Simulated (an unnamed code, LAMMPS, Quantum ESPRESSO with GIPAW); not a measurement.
# Zr12O24: predicting 17O and 91Zr parameters site by site

The model is an amorphous zirconia of 36 atoms, Zr12O24, relaxed by DFT.

```
Zr O
1.0
     7.70436    0.13363    0.10881
     0.13363    7.71155    0.07424
     0.10881    0.07424    7.80755
Zr O
12 24
Direct
  0.33603 0.47838 0.43202
  0.71107 0.32302 0.55111
  0.40295 0.20835 0.12267
  0.38311 0.00140 0.67734
  0.91997 0.44776 0.16961
  0.79920 0.04155 0.89208
  0.93775 0.72219 0.58909
  0.09121 0.33784 0.79249
  0.07635 0.09120 0.40950
  0.60374 0.59674 0.85591
  0.65607 0.81080 0.28328
  0.21610 0.78532 0.05690
  0.39794 0.79521 0.86724
  0.49150 0.40522 0.98410
  0.82714 0.49001 0.73134
  0.26271 0.15870 0.90110
  0.14654 0.89178 0.58971
  0.51560 0.89752 0.47794
  0.52191 0.30149 0.34871
  0.86758 0.24802 0.34548
  0.92758 0.16953 0.67080
  0.61327 0.01310 0.09916
  0.99520 0.90133 0.98563
  0.13753 0.53613 0.61020
  0.10400 0.54770 0.99858
  0.75367 0.82066 0.75194
  0.24042 0.99746 0.22096
  0.73382 0.63322 0.08341
  0.25021 0.21729 0.57305
  0.59604 0.14967 0.72223
  0.37267 0.66735 0.25318
  0.81010 0.58022 0.40045
  0.18096 0.33748 0.26237
  0.51200 0.50845 0.62001
  0.88672 0.89486 0.37991
  0.90060 0.26912 0.99048
```

Atoms are numbered through the whole cell, in this order.

| atom | surroundings | further | mean bond (Å) | bridge angle (°) |
| --- | --- | --- | --- | --- |
| Zr1 | Zr[6] | next 10 Zr (an anion bridges three) (a shared edge) | 2.120 | - |
| Zr2 | Zr[7] | next 10 Zr (an anion bridges three) (a shared edge) | 2.180 | - |
| Zr3 | Zr[6] | next 10 Zr (an anion bridges three) (a shared edge) | 2.142 | 174 |
| Zr4 | Zr[6] | next 10 Zr (an anion bridges three) (a shared edge) | 2.132 | 176 |
| Zr5 | Zr[6] | next 10 Zr (an anion bridges three) (a shared edge) | 2.129 | - |
| Zr6 | Zr[6] | next 10 Zr (an anion bridges three) (a shared edge) | 2.122 | 171 |
| Zr7 | Zr[6] | next 9 Zr (an anion bridges three) (a shared edge) | 2.121 | - |
| Zr8 | Zr[7] | next 10 Zr (an anion bridges three) (a shared edge) | 2.199 | - |
| Zr9 | Zr[7] | next 10 Zr (an anion bridges three) (a shared edge) | 2.181 | - |
| Zr10 | Zr[6] | next 10 Zr (an anion bridges three) (a shared edge) | 2.117 | 174 |
| Zr11 | Zr[6] | next 10 Zr (an anion bridges three) (a shared edge) | 2.185 | 176 |
| Zr12 | Zr[5] | next 9 Zr (an anion bridges three) | 2.075 | 171 |
| O13 | O on 3 (ZrZrZr) | - | 2.112 | - |
| O14 | bridging Zr-O-Zr | - | 1.978 | 174 |
| O15 | O on 4 (ZrZrZrZr) | - | 2.225 | - |
| O16 | O on 3 (ZrZrZr) | - | 2.160 | - |
| O17 | O on 3 (ZrZrZr) | - | 2.136 | - |
| O18 | bridging Zr-O-Zr | - | 1.979 | 176 |
| O19 | O on 3 (ZrZrZr) | - | 2.132 | - |
| O20 | O on 3 (ZrZrZr) | - | 2.064 | - |
| O21 | O on 4 (ZrZrZrZr) | - | 2.230 | - |
| O22 | O on 3 (ZrZrZr) | - | 2.149 | - |
| O23 | bridging Zr-O-Zr | - | 1.980 | 171 |
| O24 | O on 3 (ZrZrZr) | - | 2.086 | - |
| O25 | O on 3 (ZrZrZr) | - | 2.168 | - |
| O26 | O on 3 (ZrZrZr) | - | 2.114 | - |
| O27 | O on 3 (ZrZrZr) | - | 2.118 | - |
| O28 | O on 3 (ZrZrZr) | - | 2.118 | - |
| O29 | O on 4 (ZrZrZrZr) | - | 2.222 | - |
| O30 | O on 3 (ZrZrZr) | - | 2.120 | - |
| O31 | O on 3 (ZrZrZr) | - | 2.223 | - |
| O32 | O on 4 (ZrZrZrZr) | - | 2.268 | - |
| O33 | O on 4 (ZrZrZrZr) | - | 2.252 | - |
| O34 | O on 3 (ZrZrZr) | - | 2.099 | - |
| O35 | O on 3 (ZrZrZr) | - | 2.121 | - |
| O36 | O on 3 (ZrZrZr) | - | 2.093 | - |

Estimate the calculated NMR parameters of the sites listed (PBE; shieldings by GIPAW, field gradients by a separate PAW run).

σ_iso holds no macroscopic shape term. C_Q is for 17O and 91Zr.

| atom | σ_iso (ppm) | span (ppm) | C_Q (MHz) | η_Q |
| --- | --- | --- | --- | --- |
| Zr1 | 1532 | 524 | 32.9 | 0.92 |
| Zr2 | 1664 | 582 | -39.6 | 0.95 |
| Zr3 | 1615 | 247 | -39.4 | 0.70 |
| Zr4 | 1622 | 138 | -17.78 | 0.84 |
| Zr5 | 1506 | 221 | -67.3 | 0.45 |
| Zr6 | 1637 | 175 | -31.3 | 0.65 |
| Zr7 | 1485 | 778 | -45.4 | 0.27 |
| Zr8 | 1672 | 723 | 38.5 | 0.64 |
| Zr9 | 1646 | 620 | 31.5 | 0.45 |
| Zr10 | 1612 | 201 | -28.0 | 0.48 |
| Zr11 | 1565 | 381 | 63.5 | 0.45 |
| Zr12 | 1448 | 491 | -63.5 | 0.53 |
| O13 | -190.9 | 227.0 | 1.24 | 0.53 |
| O14 | -320.6 | 836.5 | 1.53 | 0.97 |
| O15 | -119.8 | 147.6 | -1.02 | 0.87 |
| O16 | -233.3 | 351.6 | 2.23 | 0.59 |
| O17 | -210.2 | 187.6 | -1.18 | 0.95 |
| O18 | -323.6 | 851.7 | 1.46 | 0.77 |
| O19 | -209.4 | 117.2 | -1.71 | 0.10 |
| O20 | -234.1 | 60.8 | 0.72 | 0.46 |
| O21 | -119.5 | 190.0 | 1.25 | 0.84 |
| O22 | -192.1 | 146.3 | 1.14 | 0.50 |
| O23 | -316.0 | 779.8 | 1.56 | 0.88 |
| O24 | -182.9 | 86.3 | 1.20 | 0.80 |
| O25 | -239.2 | 333.9 | -3.00 | 0.92 |
| O26 | -213.8 | 355.2 | 1.80 | 0.57 |
| O27 | -233.6 | 330.1 | 2.17 | 0.20 |
| O28 | -214.2 | 246.0 | 1.63 | 0.83 |
| O29 | -124.0 | 173.7 | -1.22 | 0.06 |
| O30 | -228.6 | 328.2 | 1.89 | 0.53 |
| O31 | -235.2 | 537.8 | -2.60 | 0.98 |
| O32 | -120.0 | 223.8 | 0.99 | 0.15 |
| O33 | -131.5 | 226.3 | -1.80 | 0.64 |
| O34 | -182.1 | 235.2 | 0.72 | 0.79 |
| O35 | -225.3 | 140.2 | 1.17 | 0.81 |
| O36 | -221.7 | 362.2 | 1.47 | 0.85 |

The shares of structural units belong to this one small cell, cooled at 100 K/ps, and are not those of a real glass. In tests on four oxide crystals this set-up gave field gradients 4 to 9 % above those of a second PAW code at oxygen, and 6 % below at Al in corundum. Semilocal functionals place the empty d states of Zr too low, which deshields neighbouring O and F too much. The k mesh (2×2×2, shifted) is coarse and was not converged for this cell.

Measured cost of this study's runs, whether or not they are used above (PBE, ZrO2, 36 atoms, k-mesh 2×2×2), on shared hosts:

| program | run | cutoff | hardware | wall time |
| --- | --- | --- | --- | --- |
| unnamed code | SCF and fields at the nuclei | 420 eV | 4 threads of Arm Neoverse V1 | 25 s |

Each time is that of one step. Some steps read the files of earlier runs, which need not all be listed here.

[Logs are printed without paths, hosts, clocks, repeated set-up lines and the standing remarks that a program may print on its own settings, such as how far it seeks lower states.]

[Hosts, paths, dates, database ids (printed as entryN), source tags and the programs' standing remarks are cut or masked in the printed files.]

[Where a shifted k mesh is named, it is that of the shielding runs; field gradients and relaxations by the unnamed code can have run on the unshifted mesh.]

[This study's Quantum ESPRESSO runs used a patched development version (8.0dev).]
